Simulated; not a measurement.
## Ag(111) / 1 layer Au(111) / Ag(111): conductance against the span of the transmission's k-mesh

A convergence study of Ag(111) / 1 layer Au(111) / Ag(111) over the span of the transmission's k-mesh.

Method: plane-wave DFT, PBE, PAW files; ballistic transport by layer matching (Landauer), zero bias.

## (1) The starting structure

The cell holds 9 atoms: 8 Ag and 1 Au. Its edges and angles: a = 2.889 Å, b = 2.889 Å, c = 21.219 Å, α = 90.0°, β = 90.0°, γ = 120.0°. It derives from Ag and Au. Regions: lead, 8 atoms (8 Ag); films, 1 atom (1 Au). The structure is stacked along c, and the current runs across the ab planes.

## (2) Rung 1

This rung of a ladder sets the span of the transmission's k-mesh to 10 Å, coarser than advised. Energies from -0.27 to 0.27 eV in steps of 0.036 eV cover the slope of the Fermi function at 300 K, so the program can form a conductance.

input.yaml

```yaml
crystal:
  lattice:
    - [2.8893797293, 0.0, 0.0]
    - [-1.4446898646, 2.5022762467, 0.0]
    - [0.0, 0.0, 21.2187749985]
  atoms:
    - { symbol: Ag, position: [0.0, 0.0, 0.0555915379] }
    - { symbol: Ag, position: [0.3333333333, 0.6666666667, 0.1667746138] }
    - { symbol: Ag, position: [0.6666666667, 0.3333333333, 0.2779576896] }
    - { symbol: Ag, position: [0.0, 0.0, 0.3891407655] }
    - { symbol: Au, position: [0.3333333333, 0.6666666667, 0.5] }
    - { symbol: Ag, position: [0.6666666667, 0.3333333333, 0.6108592345] }
    - { symbol: Ag, position: [0.0, 0.0, 0.7220423104] }
    - { symbol: Ag, position: [0.3333333333, 0.6666666667, 0.8332253862] }
    - { symbol: Ag, position: [0.6666666667, 0.3333333333, 0.9444084621] }
kpoints:
  mp_grid: { grid: [12, 12, 2] }
hamiltonian:
  xc: pbe
scf:
  occupations: { method: fermi_dirac, width: 0.1 }
output:
  transmission: { leads: [[0, 1]], kmesh: [4, 4], e_range: [-0.27, 0.27], de: 0.036 }
```

Command:

```
> dft run input.yaml --threads 4 --pin off --max-ram 8192MiB --backend cpu --events-out ev --progress --plain --runs-dir out
```

Numbers of over 12 decimals in the logs are rounded to 6 here.

Output:

```text
Engine: dft, aarch64-unknown-linux-gnu
Pseudopotentials: kind: paw
Pseudopotential: Ag, paw, valence charge 19, recommended cutoff 420 eV (normal), Ag.paw
Pseudopotential: Au, paw, valence charge 19, recommended cutoff 420 eV (normal), Au.paw
Functional definition: PBE
  parameter kappa = 0.804
  parameter beta = 0.066725
  exchange = pbe_x(kappa = kappa, mu = beta*pi^2/3)
  correlation = pbe_c(beta = beta)
Crystal: 9 atoms, lattice volume = 153.412 Å³
Basis set: ecut = 420 eV, 2987 PW (Γ)
Bands: 103, of which v1, the nominal top of the filled ones, is band 86 counted from 1 (85 counted from 0)
Symmetry: 12 space group operations
Space group: P-3m1 (ITA 164), of the structure as read, at distance tolerance 5.4e-5 Å
k-points: 38 of 288
Non-local potential: Ag, projectors of the file, l = 0: 3, l = 1: 2, l = 2: 2, l = 3: 1
Non-local potential: Au, projectors of the file, l = 0: 3, l = 1: 2, l = 2: 2, l = 3: 1
PAW form: soft (Blöchl's): semilocal exchange-correlation on the pseudo side does not see the compensation charge
PAW one-centre angular grid: Ag, 590 points (default); XC on 64 Gauss nodes
PAW one-centre angular grid: Au, 590 points (default); XC on 64 Gauss nodes
Initial density: superposition of atomic densities (neutral atoms: chi_scale 0, normalization atom), corrected by the library's trained network
Initial wavefunctions: pseudopotential atomic-orbital guess
Functional: x = pbe(κ = 0.804, μ = 0.219515), c = pbe(β = 0.066725)
SCF iter   1: F=—  HF=-73873.756614 eV  |F-HF|=—  |Δ(HF+E_count)|=         —  Δρ=1.48e-3  dr2=7.45e-2  ethr=1.77e-3  ⟨swp⟩=5.2  Hψ=12073  notcnv=0  defer=180
preconditioner: auto → Kerker (q_TF=auto, 2.778 Å⁻¹)  [metal: Δε(μ)=0.045 eV  Ē_g=11.170 eV  σ=0.100 eV  W_gap=0.11  n_scr=72 (ndim 8)  ℏωp=29.8 eV  f_vac=0.000  D(μ)=2.63/eV (n_scr^D=10)]
SCF iter   2: F=—  HF=-73873.759750 eV  |F-HF|=—  |Δ(HF+E_count)|=   3.14e-3  Δρ=8.32e-4  dr2=4.01e-2  ethr=4.36e-5  ⟨swp⟩=1.1  Hψ=4533  notcnv=0  defer=197
SCF iter   3: F=—  HF=-73873.759237 eV  |F-HF|=—  |Δ(HF+E_count)|=   5.13e-4  Δρ=3.59e-4  dr2=7.19e-3  ethr=2.35e-5  ⟨swp⟩=1.0  Hψ=3589  notcnv=0  defer=197
SCF iter   4: F=—  HF=-73873.758999 eV  |F-HF|=—  |Δ(HF+E_count)|=   2.38e-4  Δρ=2.03e-4  dr2=2.43e-4  ethr=4.20e-6  ⟨swp⟩=1.0  Hψ=3589  notcnv=0  defer=197
SCF iter   5: F=—  HF=-73873.759022 eV  |F-HF|=—  |Δ(HF+E_count)|=   2.31e-5  Δρ=4.32e-5  dr2=1.41e-5  ethr=1.42e-7  ⟨swp⟩=1.0  Hψ=3589  notcnv=0  defer=197
SCF iter   6: F=—  HF=-73873.759046 eV  |F-HF|=—  |Δ(HF+E_count)|=   2.39e-5  Δρ=1.66e-5  dr2=3.91e-6  ethr=8.23e-9  ⟨swp⟩=1.1  Hψ=3602  notcnv=0  defer=197
SCF iter   7: F=—  HF=-73873.759046 eV  |F-HF|=—  |Δ(HF+E_count)|=   2.20e-7  Δρ=6.16e-6  dr2=3.15e-7  ethr=2.28e-9  ⟨swp⟩=1.0  Hψ=3589  notcnv=0  defer=197
SCF iter   8: F=-73873.759046 eV  HF=-73873.759046 eV  |F-HF|=3.60e-8  |Δ(HF+E_count)|=   2.12e-8  Δρ=2.66e-6  dr2=3.94e-8  ethr=5.85e-11  ⟨swp⟩=8.3  Hψ=12934  notcnv=0
SCF 1 converged in 8 iterations: F = -73873.759046 eV  dr2 = 3.94e-8
  greatest PAW one-centre occupation: 1.000 electrons in one spin orbital (limit 2), on the Ag atom at site 7 (counted from 0), in its partial waves of l = 0
transmission: 11 of 108 steps passed
transmission: 23 of 108 steps passed
[...]
transmission: 108 of 108 steps passed
SCF converged after 8 iterations
Free energy (F): -73873.759046 eV
Harris-Foulkes:  -73873.759046 eV  (|F-HF|=3.60e-8)
Internal energy: -73873.672268 eV  (E = F + TS)
E sigma→0 (E₀):  -73873.715657 eV
Entropy (-TS):   -0.086778 eV (-9.642 meV/atom)
Fermi energy:    17.720831 eV
--- Per-component energies (eV) ---
  E_band       = -2078.216527
  E_kinetic    = 4825.689275
  E_local      = -19250.713703  (includes V_loc(G=0)·N_el)
  E_nonlocal   = 713.065712
  E_hartree    = 8721.431663
  E_xc         = -1708.987978
  E_vxc        = -2157.270707  (∫ρ·V_xc dr)
  E_paw        = -40921.772559  (= ΣΔE_a)
  E_vpaw       = -3651.846999  (= ΣTr[D̂ρ^β])
  E_aug_tail   = 0.004102  (compensation charges beyond the density's cutoff)
  E_ewald      = -26252.388778
  E_smearing   = -0.086778  (= −TS)
  E_closure    = 0.000000  (closes the sum)
  Σ components = -73873.759046   (vs F -73873.759046, Δ=0.00e0)
--- Band table (eV; the first three rows and the last of 38) ---
  k-point 0: bands = [... 82 lower, 14.5307, 14.5307, 14.7341, 14.7341, 15.1430, 15.1430, 16.6202, 16.6865, ... 13 higher]
  k-point 1: bands = [... 82 lower, 14.5969, 14.7077, 14.7077, 15.1440, 15.1440, 15.4783, 15.4936, 17.2674, ... 13 higher]
  k-point 2: bands = [... 82 lower, 14.5841, 14.6020, 14.7210, 15.1211, 15.1465, 15.4061, 17.2374, 17.2724, ... 13 higher]
  k-point 37: bands = [... 82 lower, 20.9538, 20.9642, 20.9642, 21.0508, 21.0508, 21.3709, 21.5040, 21.5040, ... 13 higher]
--- Transmission ---
  basis      : 61 plane waves across, 27 finite elements along
  points     : 4, standing for a mesh of 4 x 4
  filling    : by the input's occupations and mesh, since the crystals that have channels conduct as metals do. If one of these is a semiconductor, that mesh has misplaced its level
  energies   : 16 from -0.270000 to 0.270000 eV about the Fermi level, 0.036000 eV apart; the leads are filled to 0.000000 eV, and channels, transmission and decay are at 0.018000 eV
  crystal 0  : Ag1, at the sites [0, 1], period 2.3592 Å, over 18.87 Å; its Hamiltonian steps by up to 2.8 meV
    offset         : up to 0.0000 Å between an atom of the period and one for which it stands
    filled         : 44.1 meV under the level at which it is neutral
    channels       : 9.375000e-1 a spin
    conductance    : 1.0046e15 S/m² at 300 K; may be off by some 0.0 % by where its bands' edges are placed, 40.7 % from the k-mesh, 0.0 % from the distance to neutral
    slowest decay  : 0.1048 /Å at (0.0000, 0.0000)
  junction   : crystal 0 to crystal 0, 0.70 to 19.56 Å
    transmission   : 8.740885e-1 a spin
    conductance    : 9.3558e14 S/m² at 300 K (6.1125e14 on every other point, 9.3562e14 on every other energy)
    error estimate : 0.0 % from the energy spacing and 0.0 % from band edges of the leads and from resonances (wavevectors taken as independent; lower de), 54.9 % from the k-mesh, 0.0 % from the steps of its leads' Hamiltonians or their offsets (lay more layers), 0.1 % from the distance to neutral
    resistance     : 7.3440e-5 Ω µm² beyond half of each lead's own
```

Wall time 16 s (4 threads of Arm Neoverse N1, shared host); peak memory 0.82 GiB; 64 s of CPU time.

Reading the cycles: dr2 is the Hartree energy of the density residual (eV), the measure of convergence; HF is the Harris–Foulkes estimate of the energy, which meets the free energy F at convergence.

The run finished; it serves as a test, and its numbers are not taken as the result.

## (3) Rung 2

This rung of a ladder sets the span of the transmission's k-mesh to 20 Å, coarser than advised.

input.yaml: that of step 2 with these lines changed.

```diff
@@ -22,2 +22,2 @@
 output:
-  transmission: { leads: [[0, 1]], kmesh: [4, 4], e_range: [-0.27, 0.27], de: 0.036 }
+  transmission: { leads: [[0, 1]], kmesh: [8, 8], e_range: [-0.27, 0.27], de: 0.036 }
```

Output:

```text
[...]
Crystal: 9 atoms, lattice volume = 153.412 Å³
Basis set: ecut = 420 eV, 2987 PW (Γ)
Bands: 103, of which v1, the nominal top of the filled ones, is band 86 counted from 1 (85 counted from 0)
Symmetry: 12 space group operations
[...]
k-points: 38 of 288
[...]
SCF iter   1: F=—  HF=-73873.756614 eV  |F-HF|=—  |Δ(HF+E_count)|=         —  Δρ=1.48e-3  dr2=7.45e-2  ethr=1.77e-3  ⟨swp⟩=5.2  Hψ=12073  notcnv=0  defer=180
[...]
SCF iter   8: F=-73873.759046 eV  HF=-73873.759046 eV  |F-HF|=3.60e-8  |Δ(HF+E_count)|=   2.12e-8  Δρ=2.66e-6  dr2=3.94e-8  ethr=5.85e-11  ⟨swp⟩=8.3  Hψ=12934  notcnv=0
SCF 1 converged in 8 iterations: F = -73873.759046 eV  dr2 = 3.94e-8
[...]
transmission: 27 of 270 steps passed
transmission: 54 of 270 steps passed
[...]
transmission: 270 of 270 steps passed
SCF converged after 8 iterations
Free energy (F): -73873.759046 eV
[...]
Internal energy: -73873.672268 eV  (E = F + TS)
E sigma→0 (E₀):  -73873.715657 eV
Entropy (-TS):   -0.086778 eV (-9.642 meV/atom)
Fermi energy:    17.720831 eV
[...]
--- Band table (eV; the first three rows and the last of 38) ---
  k-point 0: bands = [... 82 lower, 14.5307, 14.5307, 14.7341, 14.7341, 15.1430, 15.1430, 16.6202, 16.6865, ... 13 higher]
  k-point 1: bands = [... 82 lower, 14.5969, 14.7077, 14.7077, 15.1440, 15.1440, 15.4783, 15.4936, 17.2674, ... 13 higher]
  k-point 2: bands = [... 82 lower, 14.5841, 14.6020, 14.7210, 15.1211, 15.1465, 15.4061, 17.2374, 17.2724, ... 13 higher]
  k-point 37: bands = [... 82 lower, 20.9538, 20.9642, 20.9642, 21.0508, 21.0508, 21.3709, 21.5040, 21.5040, ... 13 higher]
--- Transmission ---
  basis      : 61 plane waves across, 27 finite elements along
  points     : 10, standing for a mesh of 8 x 8
[...]
filled         : 42.3 meV over the level at which it is neutral
    channels       : 8.906250e-1 a spin
[...]
slowest decay  : 0.1048 /Å at (0.0000, 0.0000)
  junction   : crystal 0 to crystal 0, 0.70 to 19.56 Å
    transmission   : 8.484818e-1 a spin
[...]
resistance     : 5.2076e-5 Ω µm² beyond half of each lead's own
```

Elapsed: 19 s, on 4 threads; peak memory 0.82 GiB; 74 s of CPU time.

The run finished; it serves as a test, and its numbers are not taken as the result.

## (4) Rung 3

This rung of a ladder sets the span of the transmission's k-mesh to 35 Å.

input.yaml: that of step 3 with these lines changed.

```diff
@@ -22,2 +22,6 @@
 output:
-  transmission: { leads: [[0, 1]], kmesh: [8, 8], e_range: [-0.27, 0.27], de: 0.036 }
+  transmission:
+    leads: [[0, 1]]
+    kmesh: [14, 14]
+    e_range: [-0.27, 0.27]
+    de: 0.036
```

Output:

```text
[...]
Crystal: 9 atoms, lattice volume = 153.412 Å³
Basis set: ecut = 420 eV, 2987 PW (Γ)
Bands: 103, of which v1, the nominal top of the filled ones, is band 86 counted from 1 (85 counted from 0)
Symmetry: 12 space group operations
[...]
k-points: 38 of 288
[...]
SCF iter   1: F=—  HF=-73873.756614 eV  |F-HF|=—  |Δ(HF+E_count)|=         —  Δρ=1.48e-3  dr2=7.45e-2  ethr=1.77e-3  ⟨swp⟩=5.2  Hψ=12073  notcnv=0  defer=180
[...]
SCF iter   8: F=-73873.759046 eV  HF=-73873.759046 eV  |F-HF|=3.60e-8  |Δ(HF+E_count)|=   2.12e-8  Δρ=2.66e-6  dr2=3.94e-8  ethr=5.85e-11  ⟨swp⟩=8.3  Hψ=12934  notcnv=0
SCF 1 converged in 8 iterations: F = -73873.759046 eV  dr2 = 3.94e-8
[...]
transmission: 65 of 648 steps passed
transmission: 131 of 648 steps passed
[...]
transmission: 648 of 648 steps passed
SCF converged after 8 iterations
Free energy (F): -73873.759046 eV
[...]
Internal energy: -73873.672268 eV  (E = F + TS)
E sigma→0 (E₀):  -73873.715657 eV
Entropy (-TS):   -0.086778 eV (-9.642 meV/atom)
Fermi energy:    17.720831 eV
[...]
--- Band table (eV; the first three rows and the last of 38) ---
  k-point 0: bands = [... 82 lower, 14.5307, 14.5307, 14.7341, 14.7341, 15.1430, 15.1430, 16.6202, 16.6865, ... 13 higher]
  k-point 1: bands = [... 82 lower, 14.5969, 14.7077, 14.7077, 15.1440, 15.1440, 15.4783, 15.4936, 17.2674, ... 13 higher]
  k-point 2: bands = [... 82 lower, 14.5841, 14.6020, 14.7210, 15.1211, 15.1465, 15.4061, 17.2374, 17.2724, ... 13 higher]
  k-point 37: bands = [... 82 lower, 20.9538, 20.9642, 20.9642, 21.0508, 21.0508, 21.3709, 21.5040, 21.5040, ... 13 higher]
--- Transmission ---
  basis      : 61 plane waves across, 27 finite elements along
  points     : 24, standing for a mesh of 14 x 14
[...]
filled         : 1.9 meV over the level at which it is neutral
    channels       : 8.418367e-1 a spin
[...]
slowest decay  : 0.1048 /Å at (0.0000, 0.0000)
  junction   : crystal 0 to crystal 0, 0.70 to 19.56 Å
    transmission   : 7.975228e-1 a spin
[...]
resistance     : 6.1755e-5 Ω µm² beyond half of each lead's own
```

It took 25 s on 4 threads; peak memory 0.82 GiB; 99 s of CPU time.

This step gave:

| Item | Value |
| --- | --- |
| free energy | -73873.7590 eV |
| energy at zero smearing | -73873.7157 eV |
| Fermi energy | 17.72 eV |
| cell area | 7.230 Å² |
| step of the lead's potential | 2.8 meV |
| ballistic conductance of the lead | 8.96e14 S/m² |
| estimated errors of the lead's conductance | 0, 10.8, 0 % (band edges, k-mesh, distance from neutral) |
| lead conductance per cell | 0.8361 G₀ |
| conductance of the junction | 8.49e14 S/m² |
| junction conductance per cell | 0.7922 G₀ |
| estimated errors of the junction's conductance | 0.1, 0, 10.6, 0.2, 0 % (energy step, band edges, k-mesh, leads' steps, distance from neutral) |
| area resistance that the stack adds (contact term taken off, spin by spin) | 0.06175 fΩ m² |

Per spin. Table of transmission, zone mean by energy, zero at the Fermi level:

```
energy (eV)  transmission, zone mean
     -0.270                    0.787
     -0.234                    0.793
     -0.198                    0.796
     -0.162                    0.798
     -0.126                    0.799
     -0.090                    0.799
     -0.054                    0.799
     -0.018                    0.799
      0.018                    0.798
      0.054                    0.769
      0.090                    0.768
      0.126                    0.768
      0.162                    0.768
      0.198                    0.768
      0.234                    0.768
      0.270                    0.768
```

The lead's potential steps by 2.8 meV from period to period, small in itself. The program estimates the junction's conductance to 11 % from the k-mesh, 0 % from the leads' distance from neutral and 0.2 % from their steps.

## (5) Rung 4

This rung of a ladder sets the span of the transmission's k-mesh to 60 Å.

input.yaml: that of step 4 with these lines changed.

```diff
@@ -24,3 +24,3 @@
     leads: [[0, 1]]
-    kmesh: [14, 14]
+    kmesh: [24, 24]
     e_range: [-0.27, 0.27]
```

Output:

```text
[...]
Crystal: 9 atoms, lattice volume = 153.412 Å³
Basis set: ecut = 420 eV, 2987 PW (Γ)
Bands: 103, of which v1, the nominal top of the filled ones, is band 86 counted from 1 (85 counted from 0)
Symmetry: 12 space group operations
[...]
k-points: 38 of 288
[...]
--- Transmission ---
  basis      : 61 plane waves across, 27 finite elements along
  points     : 61, standing for a mesh of 24 x 24
[...]
filled         : 55.2 meV under the level at which it is neutral
    channels       : 7.968750e-1 a spin
[...]
slowest decay  : 0.0656 /Å at (0.4583, 0.0833)
  junction   : crystal 0 to crystal 0, 0.70 to 19.56 Å
    transmission   : 7.543088e-1 a spin
[...]
resistance     : 6.7109e-5 Ω µm² beyond half of each lead's own
[key lines of the parts left out:]
SCF converged after 8 iterations
Free energy (F): -73873.759046 eV
Fermi energy:    17.720831 eV
```

Elapsed: 43 s, on 4 threads; peak memory 0.82 GiB.

Numbers from this step:

| Quantity | Value |
| --- | --- |
| ballistic conductance of the lead | 8.54e14 S/m² |
| estimated errors of the lead's conductance | 0, 5.6, 0 % (band edges, k-mesh, distance from neutral) |
| lead conductance per cell | 0.7967 G₀ |
| conductance of the junction | 8.07e14 S/m² |
| junction conductance per cell | 0.7535 G₀ |
| estimated errors of the junction's conductance | 0, 0, 5.8, 0.1, 0.1 % (energy step, band edges, k-mesh, leads' steps, distance from neutral) |
| area resistance that the stack adds (contact term taken off, spin by spin) | 0.06711 fΩ m² |

Per spin. The transmission, zone mean by energy, zero at the Fermi level:

```
energy (eV)  transmission, zone mean
     -0.270                    0.753
     -0.234                    0.748
     -0.198                    0.751
     -0.162                    0.752
     -0.126                    0.753
     -0.090                    0.753
     -0.054                    0.754
     -0.018                    0.754
      0.018                    0.754
      0.054                    0.749
      0.090                    0.754
      0.126                    0.755
      0.162                    0.755
      0.198                    0.746
      0.234                    0.746
      0.270                    0.747
```

The conductance of the junction is 8.1e14 S/m², 4.9 % under the 8.5e14 S/m² of the last finished run, within the error estimates, leads' steps apart, of 11 and 5.8 %.

(Continued in part 2 of 2.)

[Logs are printed without paths, hosts, clocks, repeated set-up lines and the standing remarks that a program may print on its own settings, such as how far it seeks lower states.]

[Hosts, paths, dates, database ids (printed as entryN), source tags and the programs' standing remarks are cut or masked in the printed files.]
